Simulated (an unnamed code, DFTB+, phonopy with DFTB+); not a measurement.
# AgBi2 (Fm-3m): cheap methods against DFT phonons

Wanted: phonons of AgBi2 (Fm-3m) from tight binding beside DFT, with their cost.

Method: DFT LDA, scalar-relativistic, plane waves, PAW (first level), in the unnamed code.

The structure was built from a prototype and need not be the compound's stable phase.

### 1. Set-up

It takes space group Fm-3m (No. 225, cubic). Conventional cell: a = 6.759 Å, b = 6.759 Å, c = 6.759 Å, α = 90.00°, β = 90.00°, γ = 90.00°. Bi has 4 Ag at 2.93 Å nearest. Nearest to Ag lie 8 Bi at 2.93 Å. Farther neighbours are not listed.

### 2. A first look

A cheap run with smearing and empty bands tells whether the crystal has a gap, which sets the smearing width and the k meshes later on.

Input file input.yaml:

```yaml
crystal:
  lattice:
    - [-3.37955, 0.0, 3.37955]
    - [0.0, 3.37955, 3.37955]
    - [-3.37955, 3.37955, 0.0]
  atoms:
    - { symbol: Bi, position: [0.75, 0.75, 0.75] }
    - { symbol: Bi, position: [0.25, 0.25, 0.25] }
    - { symbol: Ag, position: [0.0, 0.0, 0.0] }
kpoints:
  mp_grid: { grid: [6, 6, 6] }
hamiltonian:
  xc: lda
scf:
  occupations: { method: gaussian, width: 0.1 }
output:
  forces: true
  stress: true
  eigenvalues: true
```

The run is started by

```console
$ dft run input.yaml --threads 2 --pin off --max-ram 5120MiB --backend cpu --events-out ev --progress --plain --runs-dir out
```

Numbers of over 12 decimals in the logs are rounded to 6 here.

Log:

```text
Engine: dft, x86_64-unknown-linux-gnu
Pseudopotentials: kind: paw
Pseudopotential: Bi, paw, valence charge 15, recommended cutoff 420 eV (normal), Bi.paw
Pseudopotential: Ag, paw, valence charge 19, recommended cutoff 420 eV (normal), Ag.paw
Functional definition: SPW92
  exchange = slater_x
  correlation = pw_c
Crystal: 3 atoms, lattice volume = 77.198 Å³
Basis set: ecut = 420 eV, 1459 PW (Γ)
Bands: 30, of which v1, the nominal top of the filled ones, is band 25 counted from 1 (24 counted from 0)
Symmetry: 48 space group operations
Space group: Fm-3m (ITA 225), of the structure as read, at distance tolerance 4.3e-5 Å
k-points: 16 of 216
Non-local potential: Bi, projectors of the file, l = 0: 2, l = 1: 2, l = 2: 2, l = 3: 2
Non-local potential: Ag, projectors of the file, l = 0: 3, l = 1: 2, l = 2: 2, l = 3: 1
PAW form: soft (Blöchl's): semilocal exchange-correlation on the pseudo side does not see the compensation charge
[...]
E_closure    = 0.000000  (closes the sum)
  Σ components = -31629.647428   (vs F -31629.647428, Δ=0.00e0)
--- Forces (eV/Å), atoms counted from 1 ---
  atom   1  Bi     0.00000000     0.00000000    -0.00000000
  atom   2  Bi     0.00000000     0.00000000     0.00000000
  atom   3  Ag     0.00000000     0.00000000    -0.00000000
  max |Σ_I F_I| component: 2.20e-17 eV/Å
--- Stress (GPa, compression-positive) ---
        4.996950       0.000000      -0.000000
        0.000000       4.996950       0.000000
        0.000000       0.000000       4.996950
  P = ⅓ Tr σ = 4.9969 GPa (49.969 kbar)
--- Band table (eV; the first three rows and the last of 16) ---
  k-point 0: bands = [... 21 lower, 12.7152, 12.7152, 12.7152, 14.4660, 14.4660, 14.4660, 15.8683, 16.6956, ... 1 higher]
  k-point 1: bands = [... 21 lower, 11.5085, 12.3941, 12.3941, 13.5460, 14.1982, 14.1983, 16.5000, 17.2357, ... 1 higher]
  k-point 2: bands = [... 21 lower, 10.5852, 11.8545, 11.8545, 12.4752, 13.6797, 13.6797, 17.4755, 18.6915, ... 1 higher]
  k-point 15: bands = [... 21 lower, 8.2087, 9.2433, 11.0761, 14.3697, 15.6769, 17.3540, 18.1314, 18.6237, ... 1 higher]
[key lines of the parts left out:]
SCF converged after 6 iterations
Free energy (F): -31629.647428 eV
Fermi energy:    13.466063 eV
```

Elapsed: 0.55 s, on 2 threads of AMD EPYC 9R45, shared host; peak memory 0.4 GiB.

Numbers from this step:

* pressure: 4.997 GPa
* volume per atom: 25.73 Å³
* gap on the k-mesh: 0 eV

No gap opens on this mesh, so smearing is kept; the start stands at 5.0 GPa.

### 3. Relaxing the cell and atoms

Harmonic phonons need atoms free of forces, and the cell at zero pressure is wanted, so the reference level first brings cell and atoms to rest.

input.yaml, as its differences from that of step 2:

```diff
@@ -10,3 +10,3 @@
 kpoints:
-  mp_grid: { grid: [6, 6, 6] }
+  mp_grid: { grid: [10, 10, 10] }
 hamiltonian:
@@ -19 +19,6 @@
   eigenvalues: true
+relax:
+  adjacent_minimum: "off"
+  f_tol: 0.005
+  max_steps: 80
+  cell: { stress_tol: 0.05 }
```

Log:

```text
[...]
Crystal: 3 atoms, lattice volume = 77.198 Å³
Basis set: ecut = 420 eV, 1459 PW (Γ)
Bands: 30, of which v1, the nominal top of the filled ones, is band 25 counted from 1 (24 counted from 0)
Symmetry: 48 space group operations
[...]
k-points: 47 of 1000
[...]
SCF iter   1: F=—  HF=-31629.663792 eV  |F-HF|=—  |Δ(HF+E_count)|=         —  Δρ=9.60e-3  dr2=6.75e-2  ethr=1.77e-3  ⟨swp⟩=6.2  Hψ=5793  notcnv=0
[...]
SCF iter   6: F=-31629.648604 eV  HF=-31629.648604 eV  |F-HF|=5.46e-9  |Δ(HF+E_count)|=   2.60e-7  Δρ=6.60e-6  dr2=1.73e-8  ethr=2.04e-10  ⟨swp⟩=9.0  Hψ=8094  notcnv=0
SCF 1 converged in 6 iterations: F = -31629.648604 eV  dr2 = 1.73e-8
[...]
relax step   1: F+E_penalty+E_count = -31629.64860418 eV  Δ(F+E_penalty+E_count) = +0.000e0 eV  max|allowed force component| = 1.148e-17 eV/Å  Δτ_max = 0.0000 Å  P = +5.051 GPa  Ω = 77.198 Å³  (6 SCF iters, dr2 threshold 1.00e-7 eV, accepted)
[...]
relax step   2: F+E_penalty+E_count = -31629.64488675 eV  Δ(F+E_penalty+E_count) = +3.717e-3 eV  max|allowed force component| = 2.467e-17 eV/Å  Δτ_max = 0.0000 Å  P = -3.994 GPa  Ω = 87.652 Å³  energy of the carried Pulay correction = -1.691e-3 eV  (6 SCF iters, dr2 threshold 3.00e-7 eV, rejected (line search))
[...]
relax step   4: F+E_penalty+E_count = -31629.72000794 eV  Δ(F+E_penalty+E_count) = -1.311e-4 eV  max|allowed force component| = 1.927e-17 eV/Å  Δτ_max = 0.0000 Å  P = -0.009 GPa  Ω = 82.074 Å³  energy of the carried Pulay correction = -8.163e-4 eV  (4 SCF iters, dr2 threshold 6.98e-8 eV, accepted)
[...]
relax step   5: F+E_penalty+E_count = -31629.72072244 eV  Δ(F+E_penalty+E_count) = -7.145e-4 eV  max|allowed force component| = 9.541e-18 eV/Å  Δτ_max = 0.0000 Å  P = -0.015 GPa  Ω = 82.074 Å³  stress off target by 1.52e-2 GPa  SCF on the basis re-selected at this cell (its energy is not comparable with the rows above)  (6 SCF iters)
basis re-selected at this cell: Δ(F+E_penalty+E_count) = -7.145e-4 eV, ΔP = -0.007 GPa vs the last step (what re-selecting the basis moved, of the pressure what is left beyond the Pulay correction that the steps carried, after the strain that the cell walked since its last selection, with what the two solves' SCF thresholds leave and, on support functions, any second-order correction that the steps lacked; it is no measure of the basis error at this ecutwfc). The dense FFT grid was sized anew with the basis: this SCF ran on 36×36×36 points, the steps before it on 32×32×32, so part of this shift can come from that change (see relax.cell in the input reference). [rest of the remark cut]
SCF converged after 6 iterations
Free energy (F): -31629.720722 eV
[...]
Internal energy: -31629.710415 eV  (E = F + TS)
E sigma→0 (E₀):  -31629.715569 eV
Entropy (-TS):   -0.010307 eV (-3.436 meV/atom)
Fermi energy:    12.222543 eV
[...]
--- Stress (GPa, compression-positive) ---
       -0.015241       0.000000      -0.000000
        0.000000      -0.015241      -0.000000
        0.000000      -0.000000      -0.015241
  P = ⅓ Tr σ = -0.0152 GPa (-0.152 kbar)
--- Band table (eV; the first three rows and the last of 47) ---
  k-point 0: bands = [... 21 lower, 11.6036, 11.6036, 11.6036, 13.3300, 13.3300, 13.3300, 14.3964, 15.6205, ... 1 higher]
  k-point 1: bands = [... 21 lower, 11.1082, 11.4924, 11.4924, 12.7498, 13.2276, 13.2276, 15.1835, 15.8033, ... 1 higher]
  k-point 2: bands = [... 21 lower, 10.1973, 11.2316, 11.2316, 12.1267, 12.9529, 12.9529, 15.4512, 16.3534, ... 1 higher]
  k-point 46: bands = [... 21 lower, 7.3485, 8.3835, 10.5877, 12.4536, 14.9594, 15.9537, 16.6231, 16.8843, ... 1 higher]
--- Relaxed structure (4 steps of the walk, 3 accepted, 1 SCFs on fresh bases) ---
  F+E_penalty+E_count = -31629.72072244 eV   max|allowed force component| = 9.541e-18 eV/Å   (the final SCF, on the basis selected at the relaxed cell)
  cell:  # Å, volume = 82.0738 Å³
    - [-3.449251, 0, 3.449251]
    - [0, 3.449251, 3.449251]
    - [-3.449251, 3.449251, 0]
  atoms:
    - { symbol: Bi, position: [0.750000, 0.750000, 0.750000] }
    - { symbol: Bi, position: [0.250000, 0.250000, 0.250000] }
    - { symbol: Ag, position: [0, 0, 0] }
```

The job ended after 6.3 s (2 threads; peak memory 0.49 GiB).

Relaxation path:

```
step  energy less that of the first step (eV)  largest force component (eV/Å)  pressure (GPa)  volume (Å³)
   1                                   0.0000                          0.0000            5.05        77.20
   2                                   0.0037                          0.0000           -3.99        87.65
   3                                  -0.0713                          0.0000           -0.17        82.26
   4                                  -0.0714                          0.0000           -0.01        82.07
  5*                                  -0.0721                          0.0000           -0.02        82.07
```

Relaxation steps marked * repeat the geometry before them on a plane-wave basis chosen anew for their cell, so energy and pressure can jump there. Relaxation step 2 was tried and not accepted.

The run keeps the 48 symmetry operations that it works with, so distortions that break them were not tested.

```
conventional cell, symmetrised  before  after  change
                         a (Å)   6.759  6.899  +2.1 %
                         b (Å)   6.759  6.899  +2.1 %
                         c (Å)   6.759  6.899  +2.1 %
              volume (Å³/atom)   25.73  27.36  +6.3 %
```

The relaxed structure:

```cif
data_structure
_symmetry_space_group_name_H-M 'P 1'
_symmetry_Int_Tables_number 1
_cell_length_a 4.8780
_cell_length_b 4.8780
_cell_length_c 4.8780
_cell_angle_alpha 60.000
_cell_angle_beta 60.000
_cell_angle_gamma 60.000
_cell_volume 82.07
loop_
_atom_site_label
_atom_site_type_symbol
_atom_site_fract_x
_atom_site_fract_y
_atom_site_fract_z
_atom_site_occupancy
Bi1 Bi 0.75000 0.75000 0.75000 1
Bi2 Bi 0.25000 0.25000 0.25000 1
Ag3 Ag 0.00000 0.00000 0.00000 1
```

Worked out from the results:

| Quantity | Value |
| --- | --- |
| pressure | -0.01524 GPa |
| volume per atom | 27.36 Å³ |

### 4. Tight relaxation

Linear response wants forces and stress near zero, so the relaxation is tightened. Mesh or smearing change with it, which can move the cell a little.

Input file input.yaml:

```yaml
crystal:
  lattice:
    - [-3.4492513993, 0.0, 3.4492513993]
    - [0.0, 3.4492513993, 3.4492513993]
    - [-3.4492513993, 3.4492513993, 0.0]
  atoms:
    - { symbol: Bi, position: [0.75, 0.75, 0.75] }
    - { symbol: Bi, position: [0.25, 0.25, 0.25] }
    - { symbol: Ag, position: [0.0, 0.0, 0.0] }
kpoints:
  mp_grid: { grid: [12, 12, 12] }
hamiltonian:
  xc: lda
scf:
  occupations: { method: methfessel_paxton, width: 0.15 }
output:
  forces: true
  stress: true
  eigenvalues: true
relax:
  adjacent_minimum: "off"
  f_tol: 0.001
  max_steps: 60
  cell: { stress_tol: 0.01 }
```

Log:

```text
[...]
Crystal: 3 atoms, lattice volume = 82.074 Å³
Basis set: ecut = 420 eV, 1639 PW (Γ)
Bands: 30, of which v1, the nominal top of the filled ones, is band 25 counted from 1 (24 counted from 0)
Symmetry: 48 space group operations
[...]
k-points: 72 of 1728
[...]
SCF iter   1: F=—  HF=-31629.743405 eV  |F-HF|=—  |Δ(HF+E_count)|=         —  Δρ=9.44e-3  dr2=7.06e-2  ethr=1.77e-3  ⟨swp⟩=5.9  Hψ=8583  notcnv=0
[...]
SCF iter   6: F=-31629.727887 eV  HF=-31629.727887 eV  |F-HF|=7.71e-10  |Δ(HF+E_count)|=   1.78e-7  S|Δr|=    0.00e0  Δρ=3.39e-6  dr2=3.57e-9  ethr=2.04e-10  ⟨swp⟩=8.7  Hψ=11397  notcnv=0
SCF 1 converged in 6 iterations: F = -31629.727887 eV  dr2 = 3.57e-9
[...]
relax step   1: F+E_penalty+E_count = -31629.72788692 eV  Δ(F+E_penalty+E_count) = +0.000e0 eV  max|allowed force component| = 1.234e-17 eV/Å  Δτ_max = 0.0000 Å  P = -0.052 GPa  Ω = 82.074 Å³  (6 SCF iters, dr2 threshold 1.00e-7 eV, accepted)
[...]
relax step   2: F+E_penalty+E_count = -31629.72790657 eV  Δ(F+E_penalty+E_count) = -1.965e-5 eV  max|allowed force component| = 2.159e-17 eV/Å  Δτ_max = 0.0000 Å  P = +0.046 GPa  Ω = 81.960 Å³  energy of the carried Pulay correction = +1.749e-5 eV  (4 SCF iters, dr2 threshold 6.86e-9 eV, accepted)
[...]
relax step   4: F+E_penalty+E_count = -31629.72790149 eV  Δ(F+E_penalty+E_count) = +4.596e-6 eV  max|allowed force component| = 4.009e-17 eV/Å  Δτ_max = 0.0000 Å  P = -0.000 GPa  Ω = 82.014 Å³  stress off target by 8.82e-5 GPa  SCF on the basis re-selected at this cell (its energy is not comparable with the rows above)  (4 SCF iters)
basis re-selected at this cell: Δ(F+E_penalty+E_count) = +4.596e-6 eV, ΔP = -0.000 GPa vs the last step (what re-selecting the basis moved, of the pressure what is left beyond the Pulay correction that the steps carried, after the strain that the cell walked since its last selection, with what the two solves' SCF thresholds leave and, on support functions, any second-order correction that the steps lacked; it is no m [...]
SCF converged after 4 iterations
Stability not checked: this state was not tested for a lower state beside it, because cold or Methfessel-Paxton smearing, or corrected tetrahedra, fill the levels in a way that the test cannot read (fill_not_monotonic; see scf.lower_state_search)
Free energy (F): -31629.727901 eV
[...]
Internal energy: -31629.726596 eV  (E = F + TS)
E sigma→0 (E₀):  -31629.727575 eV
Entropy (-TS):   -0.001306 eV (-0.435 meV/atom)
Fermi energy:    12.260505 eV
[...]
--- Stress (GPa, compression-positive) ---
       -0.000088       0.000000      -0.000000
        0.000000      -0.000088      -0.000000
       -0.000000      -0.000000      -0.000088
  P = ⅓ Tr σ = -0.0001 GPa (-0.001 kbar)
--- Band table (eV; the first three rows and the last of 72) ---
  k-point 0: bands = [... 21 lower, 11.6158, 11.6158, 11.6158, 13.3428, 13.3428, 13.3428, 14.4120, 15.6329, ... 1 higher]
  k-point 1: bands = [... 21 lower, 11.2577, 11.5368, 11.5368, 12.8754, 13.2716, 13.2716, 15.0907, 15.7594, ... 1 higher]
  k-point 2: bands = [... 21 lower, 10.5026, 11.3390, 11.3390, 12.3445, 13.0699, 13.0699, 15.3694, 16.1446, ... 1 higher]
  k-point 71: bands = [... 21 lower, 7.3477, 8.3931, 11.4911, 11.4911, 15.3841, 15.9699, 16.3968, 16.6363, ... 1 higher]
--- Relaxed structure (3 steps of the walk, 3 accepted, 1 SCFs on fresh bases) ---
[...]
cell:  # Å, volume = 82.0135 Å³
    - [-3.448407, 0, 3.448407]
    - [0, 3.448407, 3.448407]
    - [-3.448407, 3.448407, 0]
  atoms:
    - { symbol: Bi, position: [0.750000, 0.750000, 0.750000] }
    - { symbol: Bi, position: [0.25, 0.25, 0.25] }
    - { symbol: Ag, position: [0, 0, 0] }
```

Wall time 7.1 s (2 threads); peak memory 0.53 GiB.

Little changed from the start: no atom moved by 0.005 Å and no cell edge by 0.1 %.

Numbers from this step:

| Property | Result |
| --- | --- |
| pressure | -8.82e-5 GPa |
| volume per atom | 27.34 Å³ |

The pressure is down to 8.8e-5 GPa, small enough for phonons.

(Continued in part 2 of 4.)

[Host names and launcher messages were left out of these logs when they were recorded.]

[Logs are printed without paths, hosts, clocks, repeated set-up lines and the standing remarks that a program may print on its own settings, such as how far it seeks lower states.]

[Hosts, paths, dates, database ids (printed as entryN), source tags and the programs' standing remarks are cut or masked in the printed files.]
